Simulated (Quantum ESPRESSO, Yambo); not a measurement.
# InSe (GaSe type monolayer): Bethe-Salpeter spectra with Yambo, part 2 of 3

Aim: the absorption spectrum of InSe (GaSe type monolayer) with electron-hole interaction, and what each part of the kernel does.

Quantum ESPRESSO 7.5 and Yambo 5.3.0; PBEsol and many-body steps on it, plane waves. Known limits of the many-body steps: not at the basis limit; no spin-orbit coupling; bindings not settled in the k mesh.

So far. Step 4 (Screening and self-energy, 6×6×1 mesh, 166 bands …): The gap on the mesh goes from 1.82 eV to 3.24 eV, a correction of +1.42 eV. Step 5 (Excitons): The lowest state lies at 2.523 eV, 0.791 eV under the direct gap.

**6. Triplet (no exchange term)**

Level of this step: Bethe-Salpeter equation on PBEsol with a scissors shift, plane waves, norm-conserving pseudopotentials (Yambo).

File bse3.in:

```
optics
bss
bse
em1s
dipoles
rim_cut
rim_w
RandQpts= 3000000
RandGvec= 100 RL
CUTGeo= "slab z"
RandGvecW= 9 RL
Chimod= "HARTREE"
BSKmod= "SEX"
BSEmod= "resonant"
BSSmod= "d"
BSENGexx= 1 RL
BSENGBlk= 6 Ry
% BSEQptR
 1 | 1 |
%
% BSEBands
 41 | 48 |
%
% BEnRange
 0 | 7 | eV
%
% BDmRange
 0.1 | 0.1 | eV
%
BEnSteps= 141
% BLongDir
 1 | 0 | 0 |
%
% BndsRnXs
 1 | 101 |
%
NGsBlkXs= 6 Ry
% LongDrXs
 1 | 1 | 0 |
%
% KfnQP_E
 1.411 | 1.0 | 1.0 |
%
WRbsWF
```

Command:

```
$ OMP_NUM_THREADS=2 mpirun -n 2 yambo -F bse3.in -J bse3,bse2_W -C bse3 > bse3.log
```

Log:

```text
 Yambo, version 5.3.0

 [02] CORE Variables Setup
 =========================

  [... cell, symmetries and grids as in the set-up ...]

  [02.05] Energies & Occupations
  ==============================

  [X] === General ===
  [X] Electronic Temperature                        :  0.000000  0.000000 [eV K]
  [X] Bosonic    Temperature                        :  0.000000  0.000000 [eV K]
  [X] Finite Temperature mode                       : no
  [X] El. density                                   :  0.34937E+24 [cm-3]
  [X] Fermi Level                                   :  0.302991 [eV]

  [X] === Gaps and Widths ===
  [X] Conduction Band Min                           :  1.823101 [eV]
  [X] Valence Band Max                              :  0.000000 [eV]
  [X] Filled Bands                                  :   45
  [X] Empty Bands                                   :   46  166
  [X] Direct Gap                                    :  1.903116 [eV]
  [X] Direct Gap localized at k                     :  1
  [X] Indirect Gap                                  :  1.823101 [eV]
  [X] Indirect Gap between kpts                     :  2  1
  [X] Last valence band width                       :  1.082931 [eV]
  [X] 1st conduction band width                     :  1.483279 [eV]

 [03] Transferred momenta grid and indexing
 ==========================================

 IBZ Q-points                                      :   7
 BZ  Q-points                                      :   36

 K/Q-points units:
 rlu = crystal or reduced units; cc = cartesian coordinates; iku = interal k-units

 Q [1]          [rlu]:  0.000000  0.000000  0.000000
 Q [2]          [rlu]: -0.21741E-17  0.16667       0.0000
 Q [3]          [rlu]: -0.43483E-17  0.33333       0.0000
[...]
[K+QP] === Gaps and Widths ===
  [K+QP] Conduction Band Min                        :  3.234101 [eV]
  [K+QP] Valence Band Max                           :  0.000000 [eV]
  [K+QP] Filled Bands                               :   45
  [K+QP] Empty Bands                                :   46  166
  [K+QP] Direct Gap                                 :  3.314116 [eV]
  [K+QP] Direct Gap localized at k                  :  1
  [K+QP] Indirect Gap                               :  3.234101 [eV]
  [K+QP] Indirect Gap between kpts                  :  2  1
  [K+QP] Last valence band width                    :  1.082931 [eV]
  [K+QP] 1st conduction band width                  :  1.483279 [eV]

  [coarse-grid] Minimum Bare Gap        [ev]:  1.823101
  [coarse-grid] Minimum Gap Correction  [ev]:  1.411000

  Eqp @ K [1]
  -206.5618 -206.5618 -146.2492 -146.2492 -146.2492 -146.2492 -146.2165 -146.2165
  -114.4248 -114.4229  -72.9532  -72.9532  -72.9510  -72.9510  -72.9308  -72.9028
  -46.65164 -46.65164 -46.65163 -46.65163 -46.61941 -46.61941 -46.61941 -46.61941
[...]
Eqp @ K [2]
[...]
Eqp @ K [3]
[...]
Eqp @ K [4]
[...]
Eqp @ K [5]
[...]
Eqp @ K [6]
[...]
Eqp @ K [7]
[...]
18.26556  18.71572  19.76544  19.90131  20.28953  20.38905  20.58528  21.00845
   21.26483  21.35090  21.41265  21.56513  21.72834  21.87107  23.26094  23.40181

 [07] Dipoles
 ============

  [07.01] Setup: observables and procedures
  =========================================

  [WARNING] [r,Vnl^pseudo] included in position and velocity dipoles.

  [WARNING] In case H contains other non local terms, these are neglected

 [08] Static Dielectric Matrix
 =============================

    [09.01.05.03] Main kernel loop
    ==============================

    [09.01.05.04] Wave-Function Phases
    ==================================

    [BSE] WF phases found       :  77.08333 [o/o]

   [09.01.06] BSE solver(s) @q1
   ============================

   [09.01.07] Diago Solver @q1
   ===========================

 [12] Game Over & Game summary
```

The lowest triplet lies at 2.412 eV; without spin-orbit coupling triplets are dark, so no spectrum is read.

**7. Beyond Tamm-Dancoff**

bse4.in, as its differences from bse3.in of step 6:

```diff
@@ -13,5 +13,5 @@
 BSKmod= "SEX"
-BSEmod= "resonant"
+BSEmod= "coupling"
 BSSmod= "d"
-BSENGexx= 1 RL
+BSENGexx= 30 Ry
 BSENGBlk= 6 Ry
```

Command:

```
$ OMP_NUM_THREADS=2 mpirun -n 2 yambo -F bse4.in -J bse4,bse2_W -C bse4 > bse4.log
```

Log:

```text
 Yambo, version 5.3.0

 [02] CORE Variables Setup
 =========================

  [... cell, symmetries and grids as in the set-up ...]

  [02.05] Energies & Occupations
  ==============================

  [X] === General ===
  [X] Electronic Temperature                        :  0.000000  0.000000 [eV K]
  [X] Bosonic    Temperature                        :  0.000000  0.000000 [eV K]
  [X] Finite Temperature mode                       : no
  [X] El. density                                   :  0.34937E+24 [cm-3]
  [X] Fermi Level                                   :  0.302991 [eV]

  [X] === Gaps and Widths ===
  [X] Conduction Band Min                           :  1.823101 [eV]
  [X] Valence Band Max                              :  0.000000 [eV]
  [X] Filled Bands                                  :   45
  [X] Empty Bands                                   :   46  166
  [X] Direct Gap                                    :  1.903116 [eV]
  [X] Direct Gap localized at k                     :  1
  [X] Indirect Gap                                  :  1.823101 [eV]
  [X] Indirect Gap between kpts                     :  2  1
  [X] Last valence band width                       :  1.082931 [eV]
  [X] 1st conduction band width                     :  1.483279 [eV]

 [03] Transferred momenta grid and indexing
 ==========================================

 IBZ Q-points                                      :   7
 BZ  Q-points                                      :   36

 K/Q-points units:
 rlu = crystal or reduced units; cc = cartesian coordinates; iku = interal k-units

 Q [1]          [rlu]:  0.000000  0.000000  0.000000
 Q [2]          [rlu]: -0.21741E-17  0.16667       0.0000
 Q [3]          [rlu]: -0.43483E-17  0.33333       0.0000
[...]
[K+QP] Valence Band Max                           :  0.000000 [eV]
  [K+QP] Filled Bands                               :   45
  [K+QP] Empty Bands                                :   46  166
  [K+QP] Direct Gap                                 :  3.314116 [eV]
  [K+QP] Direct Gap localized at k                  :  1
  [K+QP] Indirect Gap                               :  3.234101 [eV]
  [K+QP] Indirect Gap between kpts                  :  2  1
  [K+QP] Last valence band width                    :  1.082931 [eV]
  [K+QP] 1st conduction band width                  :  1.483279 [eV]

  [coarse-grid] Minimum Bare Gap        [ev]:  1.823101
  [coarse-grid] Minimum Gap Correction  [ev]:  1.411000

  Eqp @ K [1]
  -206.5618 -206.5618 -146.2492 -146.2492 -146.2492 -146.2492 -146.2165 -146.2165
  -114.4248 -114.4229  -72.9532  -72.9532  -72.9510  -72.9510  -72.9308  -72.9028
  -46.65164 -46.65164 -46.65163 -46.65163 -46.61941 -46.61941 -46.61941 -46.61941
[...]
Eqp @ K [2]
[...]
Eqp @ K [3]
[...]
Eqp @ K [4]
[...]
Eqp @ K [5]
[...]
Eqp @ K [6]
[...]
Eqp @ K [7]
[...]
18.26556  18.71572  19.76544  19.90131  20.28953  20.38905  20.58528  21.00845
   21.26483  21.35090  21.41265  21.56513  21.72834  21.87107  23.26094  23.40181

 [07] Dipoles
 ============

  [07.01] Setup: observables and procedures
  =========================================

  [WARNING] [r,Vnl^pseudo] included in position and velocity dipoles.

  [WARNING] In case H contains other non local terms, these are neglected

 [08] Static Dielectric Matrix
 =============================

    [09.01.05.03] Main kernel loop
    ==============================

    [09.01.05.04] Wave-Function Phases
    ==================================

    [BSE] WF phases found       :  77.08333 [o/o]

   [09.01.06] BSE solver(s) @q1
   ============================

   [09.01.07] Diago Solver @q1
   ===========================

   [WARNING] Parallel non-herm diag not yet implemented. Switching to LK

 [12] Game Over & Game summary
```

Numbers from this step:

| Quantity | Value |
| --- | --- |
| transitions in the window | 540 |
| direct gap of the transition levels | 3.314 eV |
| lowest state | 2.515 eV |
| first strong exciton (over a fiftieth of the strongest listed) | 2.617 eV |
| binding of the lowest state below the direct gap | 0.7996 eV |

The lowest state lies at 2.515 eV, 0.800 eV under the direct gap.

**8. Finite momentum (q 2)**

File bse5.in:

```
optics
bss
bse
em1s
dipoles
rim_cut
rim_w
RandQpts= 3000000
RandGvec= 100 RL
CUTGeo= "slab z"
RandGvecW= 9 RL
Chimod= "HARTREE"
BSKmod= "SEX"
BSEmod= "resonant"
BSSmod= "d"
BSENGexx= 30 Ry
BSENGBlk= 6 Ry
% BSEQptR
 2 | 2 |
%
% BSEBands
 41 | 47 |
%
% BEnRange
 0 | 6 | eV
%
% BDmRange
 0.1 | 0.1 | eV
%
BEnSteps= 121
% BLongDir
 1 | 0 | 0 |
%
% BndsRnXs
 1 | 101 |
%
NGsBlkXs= 6 Ry
% LongDrXs
 1 | 1 | 0 |
%
% KfnQP_E
 1.411 | 1.0 | 1.0 |
%
WRbsWF
```

Command:

```
$ OMP_NUM_THREADS=2 mpirun -n 2 yambo -F bse5.in -J bse5,bse2_W -C bse5 > bse5.log
```

Log:

```text
 Yambo, version 5.3.0

 [02] CORE Variables Setup
 =========================

  [... cell, symmetries and grids as in the set-up ...]

  [02.05] Energies & Occupations
  ==============================

  [X] === General ===
  [X] Electronic Temperature                        :  0.000000  0.000000 [eV K]
  [X] Bosonic    Temperature                        :  0.000000  0.000000 [eV K]
  [X] Finite Temperature mode                       : no
  [X] El. density                                   :  0.34937E+24 [cm-3]
[...]
[07] Dipoles
 ============

  [07.01] Setup: observables and procedures
  =========================================

  [WARNING] [r,Vnl^pseudo] included in position and velocity dipoles.

  [WARNING] In case H contains other non local terms, these are neglected

 [08] Static Dielectric Matrix
 =============================

    [09.01.05.03] Main kernel loop
    ==============================

    [09.01.05.04] Wave-Function Phases
    ==================================

    [BSE] WF phases found       :  76.19048 [o/o]

   [09.01.06] BSE solver(s) @q2
   ============================

   [09.01.07] Diago Solver @q2
   ===========================

 [12] Game Over & Game summary
```

Numbers from this step:

```yaml
transitions_in_the_window: 360
lowest_state: 2.425 eV
first_strong_exciton_over_a_fiftieth_of_the_strongest_listed: 3.088 eV
```

The lowest state lies at 2.425 eV.

Sheet polarisability (bohr); longitudinal response along q; broadening 0.1 eV; transition window only; momentum transfer q number 2. Limits: finite bands, cutoff and mesh; no spin-orbit coupling; exciton not shown settled in the k mesh. Im polarisability of the sheet against photon energy; read off at these points:

```tsv
photon energy (eV)	BSE	no electron-hole interaction
0.00	0.0124	0.0124
0.15	0.0129	0.0129
0.30	0.0134	0.0135
0.50	0.0142	0.0142
0.65	0.0148	0.0148
0.80	0.0155	0.0155
0.95	0.0163	0.0162
1.15	0.0174	0.0172
1.30	0.0184	0.0180
1.45	0.0195	0.0189
1.60	0.0207	0.0199
1.80	0.0226	0.0213
1.95	0.0243	0.0225
2.10	0.0264	0.0239
2.25	0.0291	0.0254
2.45	0.0342	0.0277
2.60	0.0405	0.0297
2.75	0.0524	0.0320
2.90	0.0833	0.0348
3.10	0.267	0.0394
3.20	0.278	0.0424
3.25	0.264	0.0441
3.40	0.176	0.0507
3.55	0.222	0.0612
3.75	0.331	0.0957
3.85	0.420	0.149
3.90	0.406	0.201
4.05	0.397	0.322
4.20	0.273	0.264
4.40	0.224	0.368
4.55	0.251	0.396
4.70	0.263	0.570
4.85	0.333	0.691
5.05	0.376	0.502
5.20	0.298	0.407
5.35	0.384	0.427
5.50	0.494	0.462
5.65	0.544	0.632
5.70	0.538	0.643
5.85	0.390	0.699
6.00	0.311	0.632
```

**9. Finite momentum (q 3)**

bse6.in, as its differences from bse5.in of step 8:

```diff
@@ -18,3 +18,3 @@
 % BSEQptR
- 2 | 2 |
+ 3 | 3 |
 %
```

Command:

```
$ OMP_NUM_THREADS=2 mpirun -n 2 yambo -F bse6.in -J bse6,bse2_W -C bse6 > bse6.log
```

Log:

```text
 Yambo, version 5.3.0

 [02] CORE Variables Setup
 =========================

  [... cell, symmetries and grids as in the set-up ...]

  [02.05] Energies & Occupations
  ==============================

  [X] === General ===
  [X] Electronic Temperature                        :  0.000000  0.000000 [eV K]
  [X] Bosonic    Temperature                        :  0.000000  0.000000 [eV K]
  [X] Finite Temperature mode                       : no
  [X] El. density                                   :  0.34937E+24 [cm-3]
[...]
[07] Dipoles
 ============

  [07.01] Setup: observables and procedures
  =========================================

  [WARNING] [r,Vnl^pseudo] included in position and velocity dipoles.

  [WARNING] In case H contains other non local terms, these are neglected

 [08] Static Dielectric Matrix
 =============================

    [09.01.05.03] Main kernel loop
    ==============================

    [09.01.05.04] Wave-Function Phases
    ==================================

    [BSE] WF phases found       :  76.19048 [o/o]

   [09.01.06] BSE solver(s) @q3
   ============================

   [09.01.07] Diago Solver @q3
   ===========================

 [12] Game Over & Game summary
```

Numbers from this step:

* transitions in the window: 360
* lowest state: 2.731 eV
* first strong exciton (over a fiftieth of the strongest listed): 2.929 eV

The lowest state lies at 2.731 eV.

**10. RPA with local fields (no direct term)**

File bse7.in:

```
optics
bss
bse
em1s
dipoles
rim_cut
rim_w
RandQpts= 3000000
RandGvec= 100 RL
CUTGeo= "slab z"
RandGvecW= 9 RL
Chimod= "HARTREE"
BSKmod= "HARTREE"
BSEmod= "resonant"
BSSmod= "h"
BSENGexx= 30 Ry
BSENGBlk= 6 Ry
% BSEQptR
 1 | 1 |
%
% BSEBands
 40 | 51 |
%
% BEnRange
 0 | 8 | eV
%
% BDmRange
 0.1 | 0.1 | eV
%
BEnSteps= 161
% BLongDir
 1 | 0 | 0 |
%
% BndsRnXs
 1 | 101 |
%
NGsBlkXs= 6 Ry
% LongDrXs
 1 | 1 | 0 |
%
% KfnQP_E
 1.411 | 1.0 | 1.0 |
%
BSHayTrs= -0.02
```

Command:

```
$ OMP_NUM_THREADS=2 mpirun -n 2 yambo -F bse7.in -J bse7,bse2_W -C bse7 > bse7.log
```

Log:

```text
 Yambo, version 5.3.0

 [02] CORE Variables Setup
 =========================

  [... cell, symmetries and grids as in the set-up ...]

  [02.05] Energies & Occupations
  ==============================

  [X] === General ===
  [X] Electronic Temperature                        :  0.000000  0.000000 [eV K]
  [X] Bosonic    Temperature                        :  0.000000  0.000000 [eV K]
  [X] Finite Temperature mode                       : no
  [X] El. density                                   :  0.34937E+24 [cm-3]
[...]
q_min[ 1 ]:  0.16667      0.55899E-11   0.0000     [rlu]
     0.166667  0.083333  0.000000 [iku]
    q_min[ 2 ]:  0.21741E-17  0.16667       0.0000     [rlu]
     0.21741E-17  0.16667       0.0000     [iku]
    G-vectors :   9

    [09.01.05.02] Main kernel loop
    ==============================

   [09.01.06] BSE solver(s) @q1
   ============================

   [09.01.07] Haydock Solver in the optics basis @q1 using the hermitian scheme
   ============================================================================

   Accuracy (requested)      : -0.020000 [o/o]
   Accuracy (reached)        :  0.014748 [o/o]
   Iterations                :   95

 [12] Game Over & Game summary
```

Numbers from this step:

| Item | Value |
| --- | --- |
| transitions in the window | 1296 |
| direct gap of the transition levels | 3.314 eV |

The Im polarisability of the sheet has structure finer than the step of the table below, so its rows give means over 0.25 eV, whole bins alone (the curve runs from 0 to 8 eV). Peaks (eV: height): BSE 4.750: 17.9, 5.200: 26.2, 5.700: 17.2, 6.050: 15.3, 6.650: 13.2, 7.000: 11.6, 7.900: 14.3; no electron-hole interaction 3.500: 11.1, 5.150: 31.5, 5.700: 20.6, 7.550: 13.2.

Sheet polarisability (bohr); field along x; broadening 0.1 eV; transition window only. Limits: finite bands, cutoff and mesh; no spin-orbit coupling. The Im polarisability of the sheet by photon energy; means over each step:

```tsv
photon energy (eV)	BSE	no electron-hole interaction
0.25	0.0647	0.0719
0.50	0.0717	0.0800
0.75	0.0801	0.0897
1.00	0.0903	0.101
1.25	0.103	0.116
1.50	0.119	0.134
1.75	0.139	0.158
2.00	0.167	0.191
2.25	0.208	0.237
2.50	0.272	0.311
2.75	0.390	0.448
3.00	0.690	0.793
3.25	2.25	2.64
3.50	7.59	8.16
3.75	2.27	2.44
4.00	1.72	2.20
4.25	4.23	5.59
4.50	4.79	6.69
4.75	14.3	20.1
5.00	17.9	23.1
5.25	23.2	25.6
5.50	11.1	12.5
5.75	13.8	17.1
6.00	12.9	15.4
6.25	10.4	10.7
6.50	11.5	12.5
6.75	10.3	10.0
7.00	10.2	10.8
7.25	9.23	10.1
7.50	11.7	12.6
7.75	11.6	10.2
```

**11. One G vector in the direct term**

File bse8.in:

```
optics
bss
bse
em1s
dipoles
rim_cut
rim_w
RandQpts= 3000000
RandGvec= 100 RL
CUTGeo= "slab z"
RandGvecW= 9 RL
Chimod= "HARTREE"
BSKmod= "SEX"
BSEmod= "resonant"
BSSmod= "d"
BSENGexx= 30 Ry
BSENGBlk= 1 RL
% BSEQptR
 1 | 1 |
%
% BSEBands
 41 | 47 |
%
% BEnRange
 0 | 6 | eV
%
% BDmRange
 0.1 | 0.1 | eV
%
BEnSteps= 121
% BLongDir
 1 | 0 | 0 |
%
% BndsRnXs
 1 | 101 |
%
NGsBlkXs= 6 Ry
% LongDrXs
 1 | 1 | 0 |
%
% KfnQP_E
 1.411 | 1.0 | 1.0 |
%
WRbsWF
```

Command:

```
$ OMP_NUM_THREADS=2 mpirun -n 2 yambo -F bse8.in -J bse8,bse2_W -C bse8 > bse8.log
```

Log:

```text
 Yambo, version 5.3.0

 [02] CORE Variables Setup
 =========================

  [... cell, symmetries and grids as in the set-up ...]

  [02.05] Energies & Occupations
  ==============================

  [X] === General ===
  [X] Electronic Temperature                        :  0.000000  0.000000 [eV K]
  [X] Bosonic    Temperature                        :  0.000000  0.000000 [eV K]
  [X] Finite Temperature mode                       : no
  [X] El. density                                   :  0.34937E+24 [cm-3]
  [X] Fermi Level                                   :  0.302991 [eV]

  [X] === Gaps and Widths ===
  [X] Conduction Band Min                           :  1.823101 [eV]
  [X] Valence Band Max                              :  0.000000 [eV]
  [X] Filled Bands                                  :   45
  [X] Empty Bands                                   :   46  166
  [X] Direct Gap                                    :  1.903116 [eV]
  [X] Direct Gap localized at k                     :  1
  [X] Indirect Gap                                  :  1.823101 [eV]
  [X] Indirect Gap between kpts                     :  2  1
  [X] Last valence band width                       :  1.082931 [eV]
  [X] 1st conduction band width                     :  1.483279 [eV]

 [03] Transferred momenta grid and indexing
 ==========================================

 IBZ Q-points                                      :   7
 BZ  Q-points                                      :   36

 K/Q-points units:
 rlu = crystal or reduced units; cc = cartesian coordinates; iku = interal k-units

 Q [1]          [rlu]:  0.000000  0.000000  0.000000
 Q [2]          [rlu]: -0.21741E-17  0.16667       0.0000
 Q [3]          [rlu]: -0.43483E-17  0.33333       0.0000
[...]
[K+QP] === Gaps and Widths ===
  [K+QP] Conduction Band Min                        :  3.234101 [eV]
  [K+QP] Valence Band Max                           :  0.000000 [eV]
  [K+QP] Filled Bands                               :   45
  [K+QP] Empty Bands                                :   46  166
  [K+QP] Direct Gap                                 :  3.314116 [eV]
  [K+QP] Direct Gap localized at k                  :  1
  [K+QP] Indirect Gap                               :  3.234101 [eV]
  [K+QP] Indirect Gap between kpts                  :  2  1
  [K+QP] Last valence band width                    :  1.082931 [eV]
  [K+QP] 1st conduction band width                  :  1.483279 [eV]

  [coarse-grid] Minimum Bare Gap        [ev]:  1.823101
  [coarse-grid] Minimum Gap Correction  [ev]:  1.411000

  Eqp @ K [1]
  -206.5618 -206.5618 -146.2492 -146.2492 -146.2492 -146.2492 -146.2165 -146.2165
  -114.4248 -114.4229  -72.9532  -72.9532  -72.9510  -72.9510  -72.9308  -72.9028
  -46.65164 -46.65164 -46.65163 -46.65163 -46.61941 -46.61941 -46.61941 -46.61941
[...]
Eqp @ K [2]
[...]
Eqp @ K [3]
[...]
Eqp @ K [4]
[...]
Eqp @ K [5]
[...]
Eqp @ K [6]
[...]
Eqp @ K [7]
[...]
18.26556  18.71572  19.76544  19.90131  20.28953  20.38905  20.58528  21.00845
   21.26483  21.35090  21.41265  21.56513  21.72834  21.87107  23.26094  23.40181

 [07] Dipoles
 ============

  [07.01] Setup: observables and procedures
  =========================================

  [WARNING] [r,Vnl^pseudo] included in position and velocity dipoles.

  [WARNING] In case H contains other non local terms, these are neglected

 [08] Static Dielectric Matrix
 =============================

    [09.01.05.03] Main kernel loop
    ==============================

    [09.01.05.04] Wave-Function Phases
    ==================================

    [BSE] WF phases found       :  76.19048 [o/o]

   [09.01.06] BSE solver(s) @q1
   ============================

   [09.01.07] Diago Solver @q1
   ===========================

 [12] Game Over & Game summary
```

The run ended normally, though the input holds a fault or crude settings.

The fault put into this input: one G vector in the direct term.

(Continued in part 3 of 3.)

[Paths, hosts, dates, memory and timing lines, banners, echoed tables and standing remarks are left out of the program output.]

[Logs are printed without paths, hosts, clocks, repeated set-up lines and the standing remarks that a program may print on its own settings, such as how far it seeks lower states.]

[Runs of the session that timed out or met a known fault of the program may be left out.]

[Hosts, paths, dates, database ids (printed as entryN), source tags and the programs' standing remarks are cut or masked in the printed files.]
